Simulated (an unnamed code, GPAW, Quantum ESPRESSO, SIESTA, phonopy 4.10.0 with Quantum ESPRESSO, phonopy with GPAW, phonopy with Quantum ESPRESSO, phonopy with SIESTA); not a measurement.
# CsSnH3 (Pm-3m): modes at Γ in several programs

Wanted: relaxed cell and Γ modes of CsSnH3 (Pm-3m), from more than one program.

Method: DFT LDA, plane waves, GBRV ultrasoft pseudopotentials (first level), in Quantum ESPRESSO 7.5.

The structure was built from a prototype and need not be the compound's stable phase.

### Step 1. Starting point

Symmetry: Pm-3m, No. 221, cubic system. The conventional cell has a = 4.802 Å, b = 4.802 Å, c = 4.802 Å, α = 90.00°, β = 90.00°, γ = 90.00°. Nearest to Cs lie 12 H at 3.40 Å. Sn has 6 H at 2.40 Å nearest. H has 2 Sn at 2.40 Å and 4 Cs at 3.40 Å and 8 H at 3.40 Å nearest. Farther neighbours are not listed.

Structure file:

```cif
data_structure
_symmetry_space_group_name_H-M 'Pm-3m'
_symmetry_Int_Tables_number 221
_cell_length_a 4.8020
_cell_length_b 4.8020
_cell_length_c 4.8020
_cell_angle_alpha 90.000
_cell_angle_beta 90.000
_cell_angle_gamma 90.000
_cell_volume 110.73
loop_
_atom_site_label
_atom_site_type_symbol
_atom_site_symmetry_multiplicity
_atom_site_Wyckoff_symbol
_atom_site_fract_x
_atom_site_fract_y
_atom_site_fract_z
_atom_site_occupancy
Cs1 Cs 1 a 0.00000 0.00000 0.00000 1
Sn1 Sn 1 b 0.50000 0.50000 0.50000 1
H1 H 3 c 0.50000 0.50000 0.00000 1
```

### Step 2. A probe with smearing

A cheap run with smearing and empty bands tells whether the crystal has a gap, which sets the smearing width and the k meshes later on.

This step: DFT LDA, scalar-relativistic, plane waves, PAW; PAW set soft_1 (unnamed code).

File input.yaml:

```yaml
crystal:
  lattice:
    - [4.802, 0.0, 0.0]
    - [0.0, 4.802, 0.0]
    - [0.0, 0.0, 4.802]
  atoms:
    - { symbol: Cs, position: [0.0, 0.0, 0.0] }
    - { symbol: Sn, position: [0.5, 0.5, 0.5] }
    - { symbol: H, position: [0.5, 0.5, 0.0] }
    - { symbol: H, position: [0.5, 0.0, 0.5] }
    - { symbol: H, position: [0.0, 0.5, 0.5] }
kpoints:
  mp_grid: { grid: [4, 4, 4] }
hamiltonian:
  xc: lda
  pseudopotentials: { kind: paw, paw: { folder: soft_1 }, xc_functional: pbe }
scf:
  occupations: { method: gaussian, width: 0.1 }
output:
  forces: true
  stress: true
  eigenvalues: true
```

Run with:

```sh
> dft run input.yaml --threads 2 --pin off --max-ram 5120MiB --backend cpu --events-out ev --progress --plain --runs-dir out
```

Numbers of over 12 decimals in the logs are rounded to 6 here.

The log of the run:

```text
Engine: dft, aarch64-unknown-linux-gnu
Pseudopotentials: kind: paw
Pseudopotential: Cs, paw, valence charge 9, recommended cutoff 420 eV (normal), soft_1/Cs.paw
Pseudopotential: Sn, paw, valence charge 14, recommended cutoff 420 eV (normal), soft_1/Sn.paw
Pseudopotential: H, paw, valence charge 1, recommended cutoff 420 eV (normal), soft_1/H.paw
Functional definition: SPW92
  exchange = slater_x
  correlation = pw_c
Crystal: 5 atoms, lattice volume = 110.730 Å³
Basis set: ecut = 420 eV, 2109 PW (Γ)
Bands: 18, of which v1, the nominal top of the filled ones, is band 13 counted from 1 (12 counted from 0)
Symmetry: 48 space group operations
Space group: Pm-3m (ITA 221), of the structure as read, at distance tolerance 4.8e-5 Å
k-points: 10 of 64
Non-local potential: Cs, projectors of the file, l = 0: 3, l = 1: 2, l = 2: 2, l = 3: 2
Non-local potential: Sn, projectors of the file, l = 0: 2, l = 1: 2, l = 2: 2, l = 3: 1
[...]
--- Forces (eV/Å), atoms counted from 1 ---
  atom   1  Cs    -0.00000000     0.00000000     0.00000000
  atom   2  Sn     0.00000000    -0.00000000    -0.00000000
  atom   3  H      0.00000000     0.00000000     0.00000000
  atom   4  H      0.00000000     0.00000000    -0.00000000
  atom   5  H      0.00000000     0.00000000     0.00000000
  max |Σ_I F_I| component: 6.89e-29 eV/Å
--- Stress (GPa, compression-positive) ---
       -4.992965      -0.000000       0.000000
       -0.000000      -4.992965       0.000000
       -0.000000       0.000000      -4.992965
  P = ⅓ Tr σ = -4.9930 GPa (-49.930 kbar)
--- Band table (eV; the first three rows and the last of 10) ---
  k-point 0: bands = [... 9 lower, -3.6960, 2.6008, 2.6008, 5.0216, 5.0216, 5.0216, 5.3654, 8.9903, ... 1 higher]
  k-point 1: bands = [... 9 lower, -3.1588, 1.3712, 2.7250, 4.6483, 4.9270, 4.9270, 7.9010, 8.0569, ... 1 higher]
  k-point 2: bands = [... 9 lower, -2.6485, 0.3167, 2.8660, 4.8238, 4.8238, 5.0711, 7.3876, 8.5257, ... 1 higher]
  k-point 9: bands = [... 9 lower, -1.9872, 0.5454, 0.5454, 0.5454, 8.6553, 8.6553, 8.6553, 10.3444, ... 1 higher]
[key lines of the parts left out:]
SCF converged after 7 iterations
Free energy (F): -11430.560568 eV
Fermi energy:    4.825400 eV
```

Elapsed: 1.7 s, on 2 threads of Arm Neoverse N1, shared host; peak memory 0.31 GiB; 3 s of CPU time.

Worked out from the results:

| Quantity | Value |
| --- | --- |
| pressure | -4.993 GPa |
| volume per atom | 22.15 Å³ |
| gap on the k-mesh | 0 eV |

No gap opens on this mesh, so smearing is kept; the start stands at -5.0 GPa.

### Step 3. The level's own cell, Quantum ESPRESSO LDA

A level has its own equilibrium cell, which is sought here; levels that aren't relaxed below take the first one's cell. Plane waves with GBRV ultrasoft potentials: the basis doesn't move with the atoms and converges with the cutoff.

This step: DFT LDA, plane waves, GBRV ultrasoft pseudopotentials (Quantum ESPRESSO 7.5).

File relax.py:

```python
import os
import numpy as np
from ase.io import read, write
from ase.calculators.espresso import Espresso, EspressoProfile
from ase.constraints import FixSymmetry
from ase.optimize import BFGS
from ase.filters import FrechetCellFilter

def calculator(label):
    return Espresso(profile=EspressoProfile(command='mpirun -n 2 pw.x -nk 2', pseudo_dir=os.path.abspath('pseudo')), directory=label,
                    pseudopotentials={'Cs': 'Cs.upf', 'Sn': 'Sn.upf', 'H': 'H.upf'}, kpts=(8, 8, 8),
                    input_data=dict(ecutwfc=54.0, ecutrho=324.0, occupations='smearing', smearing='fd', degauss=0.00735, conv_thr=1e-10,
                                    mixing_beta=0.7, electron_maxstep=200, tprnfor=True, tstress=True))

atoms = read('POSCAR')
atoms.set_constraint(FixSymmetry(atoms, symprec=1e-3))
atoms.calc = calculator('relax')
opt = BFGS(FrechetCellFilter(atoms), trajectory='relax.traj')
if not opt.run(fmax=0.002, steps=80):
    raise RuntimeError('relaxation not converged')
print('cell', atoms.cell.cellpar().round(4), 'volume per atom', round(atoms.get_volume() / len(atoms), 4))
```

File POSCAR:

```
Cs Sn H 
 1.0000000000000000
     4.8019999999999996    0.0000000000000000    0.0000000000000000
     0.0000000000000000    4.8019999999999996    0.0000000000000000
     0.0000000000000000    0.0000000000000000    4.8019999999999996
 Cs  Sn  H  
   1   1   3
Direct
  0.0000000000000000  0.0000000000000000  0.0000000000000000
  0.5000000000000000  0.5000000000000000  0.5000000000000000
  0.5000000000000000  0.5000000000000000  0.0000000000000000
  0.5000000000000000  0.0000000000000000  0.5000000000000000
  0.0000000000000000  0.5000000000000000  0.5000000000000000
```

Run with:

```sh
> python relax.py
```

The log of the run:

```text
[clock times left out]
Step          Energy          fmax
BFGS:    0    -3065.812631        0.819626
BFGS:    1    -3065.839512        0.807730
BFGS:    2    -3066.225066        0.569564
BFGS:    3    -3066.443361        0.246583
BFGS:    4    -3066.464867        0.058303
BFGS:    5    -3066.471687        0.002920
BFGS:    6    -3066.471528        0.000928
cell [ 4.3133  4.3133  4.3133 90.     90.     90.    ] volume per atom 16.0499
```

Relaxation path:

```csv
step,energy less that of the first step (eV),volume (Å³)
1,0.0000,110.73
2,-0.0269,109.96
3,-0.4124,97.52
4,-0.6307,86.49
5,-0.6522,78.92
6,-0.6591,80.32
7,-0.6589,80.25
```

```csv
"conventional cell, symmetrised",before,after,change
a (Å),4.802,4.313,-10.2 %
b (Å),4.802,4.313,-10.2 %
c (Å),4.802,4.313,-10.2 %
volume (Å³/atom),22.15,16.05,-27.5 %
```

Final coordinates:

```
Cs Sn H
1.0
     4.31334    0.00000    0.00000
     0.00000    4.31334    0.00000
     0.00000    0.00000    4.31334
Cs Sn H
1 1 3
Direct
  0.00000 0.00000 0.00000
  0.50000 0.50000 0.50000
  0.50000 0.50000 0.00000
  0.50000 0.00000 0.50000
  0.00000 0.50000 0.50000
```

Worked out from the results:

```
volume per atom : 16.05 Å³
```

The cutoff is raised for this step, since the stress converges more slowly than the forces and a low one would shrink the cell.

### Step 4. Forces on displaced atoms, Quantum ESPRESSO LDA (own cell)

At the zone centre all cells move alike, so single atoms of the unit cell are moved, by 0.02 Å along the few directions that symmetry leaves unlike.

File forces.py:

```python
import os
import numpy as np
from ase.io import read, write
from ase.calculators.espresso import Espresso, EspressoProfile
from glob import glob

def calculator(label):
    return Espresso(profile=EspressoProfile(command='mpirun -n 2 pw.x -nk 2', pseudo_dir=os.path.abspath('pseudo')), directory=label,
                    pseudopotentials={'Cs': 'Cs.upf', 'Sn': 'Sn.upf', 'H': 'H.upf'}, kpts=(8, 8, 8),
                    input_data=dict(ecutwfc=40.0, ecutrho=240.0, occupations='smearing', smearing='fd', degauss=0.00735, conv_thr=1e-10,
                                    mixing_beta=0.7, electron_maxstep=200, tprnfor=True, tstress=False))

forces = []
for name in sorted(glob('POSCAR-*')):
    atoms = read(name, format='vasp')
    atoms.calc = calculator(name.replace('POSCAR', 'disp'))
    forces.append(atoms.get_forces())
    print(name, 'energy', round(atoms.get_potential_energy(), 6), 'eV  largest force', round(float(abs(forces[-1]).max()), 5), 'eV/A', flush=True)
np.save('forces.npy', np.array(forces))
```

File POSCAR:

```
Cs Sn H 
 1.0000000000000000
     4.3133444999999986    0.0000000000000000    0.0000000000000000
     0.0000000000000000    4.3133444999999986    0.0000000000000000
     0.0000000000000000    0.0000000000000000    4.3133444999999986
 Cs  Sn  H  
   1   1   3
Direct
  0.0000000000000000  0.0000000000000000  0.0000000000000000
  0.5000000000000000  0.5000000000000000  0.5000000000000000
  0.5000000000000000  0.5000000000000000  0.0000000000000000
  0.5000000000000000  0.0000000000000000  0.5000000000000000
  0.0000000000000000  0.5000000000000000  0.5000000000000000
```

File displace.py:

```python
import phonopy
from phonopy.interface.calculator import read_crystal_structure, write_supercells_with_displacements

cell, info = read_crystal_structure('POSCAR', interface_mode='vasp')
ph = phonopy.Phonopy(cell, supercell_matrix=[1, 1, 1], primitive_matrix='P')
ph.generate_displacements(distance=0.02)
write_supercells_with_displacements('vasp', ph.supercell, ph.supercells_with_displacements)
ph.save('phonopy_disp.yaml')
print(len(ph.supercells_with_displacements), 'displaced supercells of', len(ph.supercell), 'atoms')
```

Run with:

```sh
> python displace.py
> python forces.py
```

The log of the run:

```text
POSCAR-001 energy -3066.345988 eV  largest force 0.04831 eV/A
POSCAR-002 energy -3066.346204 eV  largest force 0.08321 eV/A
POSCAR-003 energy -3066.346782 eV  largest force 0.08442 eV/A
```

The largest force components lie between 0.048 and 0.084 eV/Å. The forces are taken at 40 Ry, well under the cutoff of the relaxation, so they carry a larger basis error.

### Step 5. Force constants by phonopy, Quantum ESPRESSO LDA (own cell)

Forces over shifts give the constants, symmetry fills in the rest, and the drift of the forces is removed so that the acoustic modes vanish at Γ.

File phonons.py:

```python
import numpy as np
import phonopy

ph = phonopy.load('phonopy_disp.yaml', produce_fc=False, is_nac=False)
f = np.load('forces.npy')
ph.forces = f - f.mean(axis=1, keepdims=True)
ph.produce_force_constants()
ph.symmetrize_force_constants()
ph.run_qpoints([[0, 0, 0]])
print('THz', np.round(ph.qpoints.frequencies[0], 3))
ph.set_irreps([0, 0, 0], degeneracy_tolerance=0.05)
ph.show_irreps()
```

Run with:

```sh
> python phonons.py
```

The log of the run:

```text
THz [-38.164 -38.164 -38.164  -0.     -0.      0.      2.821   2.821   2.821
  19.248  19.248  19.248  19.261  19.261  19.261]

-------------------------------
  Irreducible representations
-------------------------------
q-point: [0. 0. 0.]
Point group: m-3m
Point group at q-point: m-3m

Original rotation matrices:

     1         2         3         4         5         6
 --------  --------  --------  --------  --------  --------
  1  0  0  -1  0  0   0 -1  0   0  1  0  -1  0  0   1  0  0
  0  1  0   0 -1  0   1  0  0  -1  0  0   0 -1  0   0  1  0
  0  0  1   0  0 -1   0  0  1   0  0 -1   0  0  1   0  0 -1

     7         8         9        10        11        12
 --------  --------  --------  --------  --------  --------
  0  1  0   0 -1  0   1  0  0  -1  0  0   0 -1  0   0  1  0
 -1  0  0   1  0  0   0 -1  0   0  1  0  -1  0  0   1  0  0
  0  0  1   0  0 -1   0  0 -1   0  0  1   0  0 -1   0  0  1

    13        14        15        16        17        18
 --------  --------  --------  --------  --------  --------
 -1  0  0   1  0  0   0  1  0   0 -1  0   0  0  1   0  0 -1
  0  1  0   0 -1  0   1  0  0  -1  0  0   1  0  0  -1  0  0
  0  0 -1   0  0  1   0  0 -1   0  0  1   0  1  0   0 -1  0

    19        20        21        22        23        24
 --------  --------  --------  --------  --------  --------
  0  0  1   0  0 -1   0  0  1   0  0 -1   0  0  1   0  0 -1
  0 -1  0   0  1  0  -1  0  0   1  0  0   0  1  0   0 -1  0
  1  0  0  -1  0  0   0 -1  0   0  1  0  -1  0  0   1  0  0

    25        26        27        28        29        30
 --------  --------  --------  --------  --------  --------
  0  0 -1   0  0  1   0  0 -1   0  0  1   0  0 -1   0  0  1
  1  0  0  -1  0  0   0 -1  0   0  1  0  -1  0  0   1  0  0
  0 -1  0   0  1  0  -1  0  0   1  0  0   0  1  0   0 -1  0

    31        32        33        34        35        36
 --------  --------  --------  --------  --------  --------
  0  0 -1   0  0  1   0  1  0   0 -1  0   1  0  0  -1  0  0
[...]
37        38        39        40        41        42
 --------  --------  --------  --------  --------  --------
[...]
43        44        45        46        47        48
 --------  --------  --------  --------  --------  --------
[...]
Transformation matrix:

 1.000  0.000  0.000
 0.000  1.000  0.000
 0.000  0.000  1.000

Rotation matrices after transformation matrix:

     E         i        C4        S4       C4^2       sgh
 --------  --------  --------  --------  --------  --------
[...]
C4        S4       C4^2       sgh       C2        sgd
 --------  --------  --------  --------  --------  --------
[...]
C4^2       sgh       C2        sgd       C3        S6
 --------  --------  --------  --------  --------  --------
[...]
C2        sgd       C3        S6        C4        S4
 --------  --------  --------  --------  --------  --------
[...]
C3        S6        C2        sgd       C3        S6
 --------  --------  --------  --------  --------  --------
[...]
C4        S4        C3        S6        C4        S4
 --------  --------  --------  --------  --------  --------
[...]
0  1  0   0 -1  0   0  0  1   0  0 -1   0  0  1   0  0 -1
  1  0  0  -1  0  0   1  0  0  -1  0  0   0 -1  0   0  1  0

    C3        S6        C2        sgd       C3        S6
 --------  --------  --------  --------  --------  --------
  0 -1  0   0  1  0  -1  0  0   1  0  0   0 -1  0   0  1  0
  0  0  1   0  0 -1   0  0  1   0  0 -1   0  0 -1   0  0  1
 -1  0  0   1  0  0   0  1  0   0 -1  0   1  0  0  -1  0  0

    C2        sgd       C3        S6        C4        S4
 --------  --------  --------  --------  --------  --------
 -1  0  0   1  0  0   0  1  0   0 -1  0   1  0  0  -1  0  0
  0  0 -1   0  0  1   0  0 -1   0  0  1   0  0 -1   0  0  1
  0 -1  0   0  1  0  -1  0  0   1  0  0   0  1  0   0 -1  0

Character table:

  1 ( -38.164): T1u
    ( 3,   0.0) ( 3, 180.0) ( 1,   0.0) ( 1, 180.0) ( 1, 180.0) ( 1,   0.0)
    ( 1,   0.0) ( 1, 180.0) ( 1, 180.0) ( 1,   0.0) ( 1, 180.0) ( 1,   0.0)
    ( 1, 180.0) ( 1,   0.0) ( 1, 180.0) ( 1,   0.0) ( 0,   0.0) ( 0,   0.0)
    ( 1, 180.0) ( 1,   0.0) ( 0,   0.0) ( 0,   0.0) ( 1,   0.0) ( 1, 180.0)
    ( 0,   0.0) ( 0,   0.0) ( 1, 180.0) ( 1,   0.0) ( 0,   0.0) ( 0,   0.0)
    ( 1,   0.0) ( 1, 180.0) ( 0,   0.0) ( 0,   0.0) ( 1,   0.0) ( 1, 180.0)
    ( 0,   0.0) ( 0,   0.0) ( 1, 180.0) ( 1,   0.0) ( 0,   0.0) ( 0,   0.0)
    ( 1, 180.0) ( 1,   0.0) ( 0,   0.0) ( 0,   0.0) ( 1,   0.0) ( 1, 180.0)

  4 (  -0.000): T1u
    ( 3,   0.0) ( 3, 180.0) ( 1,   0.0) ( 1, 180.0) ( 1, 180.0) ( 1,   0.0)
    ( 1,   0.0) ( 1, 180.0) ( 1, 180.0) ( 1,   0.0) ( 1, 180.0) ( 1,   0.0)
    ( 1, 180.0) ( 1,   0.0) ( 1, 180.0) ( 1,   0.0) ( 0,   0.0) ( 0,   0.0)
    ( 1, 180.0) ( 1,   0.0) ( 0,   0.0) ( 0,   0.0) ( 1,   0.0) ( 1, 180.0)
    ( 0,   0.0) ( 0,   0.0) ( 1, 180.0) ( 1,   0.0) ( 0,   0.0) ( 0,   0.0)
    ( 1,   0.0) ( 1, 180.0) ( 0,   0.0) ( 0,   0.0) ( 1,   0.0) ( 1, 180.0)
    ( 0,   0.0) ( 0,   0.0) ( 1, 180.0) ( 1,   0.0) ( 0,   0.0) ( 0,   0.0)
    ( 1, 180.0) ( 1,   0.0) ( 0,   0.0) ( 0,   0.0) ( 1,   0.0) ( 1, 180.0)

  7 (   2.821): T1u
[...]
10 (  19.248): Not found. Try adjusting tolerance value in IRREPS.
    ( 6,   0.0) ( 6, 180.0) ( 0,   0.0) ( 0,   0.0) ( 2, 180.0) ( 2,   0.0)
    ( 0,   0.0) ( 0,   0.0) ( 2, 180.0) ( 2,   0.0) ( 0,   0.0) ( 0,   0.0)
    ( 2, 180.0) ( 2,   0.0) ( 0,   0.0) ( 0,   0.0) ( 0,   0.0) ( 0,   0.0)
    ( 0,   0.0) ( 0,   0.0) ( 0,   0.0) ( 0,   0.0) ( 0,   0.0) ( 0,   0.0)
    ( 0,   0.0) ( 0,   0.0) ( 0,   0.0) ( 0,   0.0) ( 0,   0.0) ( 0,   0.0)
    ( 0,   0.0) ( 0,   0.0) ( 0,   0.0) ( 0,   0.0) ( 0,   0.0) ( 0,   0.0)
    ( 0,   0.0) ( 0,   0.0) ( 0,   0.0) ( 0,   0.0) ( 0,   0.0) ( 0,   0.0)
    ( 0,   0.0) ( 0,   0.0) ( 0,   0.0) ( 0,   0.0) ( 0,   0.0) ( 0,   0.0)
```

Worked out from the results:

```
highest optical zone-centre mode (no LO-TO term) : 642.5 cm⁻¹
lowest optical zone-centre mode                  : -1273 cm⁻¹
```

No LO-TO term; unit eigenvectors of the mass-weighted matrix. Modes at Γ, with each element's share of the kinetic energy (negative means imaginary):

```csv
mode,frequency (cm⁻¹),Cs %,Sn %,H %
1,-1273.0,0,0,100
2,-1273.0,0,0,100
3,-1273.0,0,0,100
4,0.0,52,47,1
5,0.0,52,47,1
6,0.0,52,47,1
7,94.1,48,52,0
8,94.1,48,52,0
9,94.1,48,52,0
10,642.0,0,0,100
11,642.0,0,0,100
12,642.0,0,0,100
13,642.5,0,1,99
14,642.5,0,1,99
15,642.5,0,1,99
```

Displacements in mode 1 (-1273.0 cm⁻¹), the largest set to 1:
```
Cs1  0.00  0.00  0.00
Sn2  0.00  0.00 -0.01
H3   0.00  0.00  1.00
H4   0.00 -0.03 -0.03
H5   0.00  0.00 -0.03
```

Displacements in mode 15 (642.5 cm⁻¹), the largest set to 1:
```
Cs1  0.00  0.00  0.00
Sn2  0.00  0.00 -0.01
H3   0.00  0.17  0.05
H4   0.00  0.01  1.00
H5   0.00  0.17  1.00
```

The lowest optical mode at Γ is imaginary, 1273i cm⁻¹.

### Step 6. Relaxing the cell, GPAW LDA

A level has its own equilibrium cell, which is sought here; levels that aren't relaxed below take the first one's cell. Plane waves don't move with the atoms and converge with the cutoff; the PAW setups add fixed atomic parts.

This step: DFT LDA, scalar-relativistic, plane waves, GPAW PAW setups (GPAW 26.7.0).

File relax.py:

```python
import os
import numpy as np
from ase.io import read, write
from gpaw import GPAW, PW, FermiDirac
from ase.constraints import FixSymmetry
from ase.optimize import BFGS
from ase.filters import FrechetCellFilter

def calculator(label):
    return GPAW(mode=PW(850), xc='LDA', kpts={'size': (8, 8, 8), 'gamma': True}, occupations=FermiDirac(0.1),
                convergence={'forces': 1e-4, 'density': 1e-7}, maxiter=200, txt=label + '.txt')

atoms = read('POSCAR')
atoms.set_constraint(FixSymmetry(atoms, symprec=1e-3))
atoms.calc = calculator('relax')
opt = BFGS(FrechetCellFilter(atoms), trajectory='relax.traj')
if not opt.run(fmax=0.002, steps=80):
    raise RuntimeError('relaxation not converged')
print('cell', atoms.cell.cellpar().round(4), 'volume per atom', round(atoms.get_volume() / len(atoms), 4))
```

POSCAR is that of step 4.

Run with:

```sh
> mpirun -n 2 gpaw python relax.py
```

The log of the run:

```text
[clock times left out]
Step          Energy          fmax
BFGS:    0      -16.211334        0.062496
BFGS:    1      -16.211506        0.060595
BFGS:    2      -16.214252        0.000909
cell [ 4.3387  4.3387  4.3387 90.     90.     90.    ] volume per atom 16.335
cell [ 4.3387  4.3387  4.3387 90.     90.     90.    ] volume per atom 16.335
```

The steps of the relaxation:

```csv
step,energy less that of the first step (eV),volume (Å³)
1,0.0000,80.25
2,-0.0002,80.29
3,-0.0029,81.68
```

```csv
"conventional cell, symmetrised",before,after,change
a (Å),4.313,4.339,+0.6 %
b (Å),4.313,4.339,+0.6 %
c (Å),4.313,4.339,+0.6 %
volume (Å³/atom),16.05,16.34,+1.8 %
```

Final coordinates:

```xyz
5
Lattice="4.3387 0.0000 0.0000 0.0000 4.3387 0.0000 0.0000 0.0000 4.3387" Properties=species:S:1:pos:R:3 pbc="T T T"
Cs    0.0000    0.0000    0.0000
Sn    2.1694    2.1694    2.1694
H     2.1694    2.1694    0.0000
H     2.1694    0.0000    2.1694
H     0.0000    2.1694    2.1694
```

Worked out from the results:

```yaml
volume_per_atom: 16.34 Å³
```

Its volume is 1.8 % above that of the first level. The cutoff is raised for this step, since the stress converges more slowly than the forces and a low one would shrink the cell.

(Part 1 of 2 ends here.)

[Host names and launcher messages were left out of these logs when they were recorded.]

[Logs are printed without paths, hosts, clocks, repeated set-up lines and the standing remarks that a program may print on its own settings, such as how far it seeks lower states.]

[Hosts, paths, dates, database ids (printed as entryN), source tags and the programs' standing remarks are cut or masked in the printed files.]
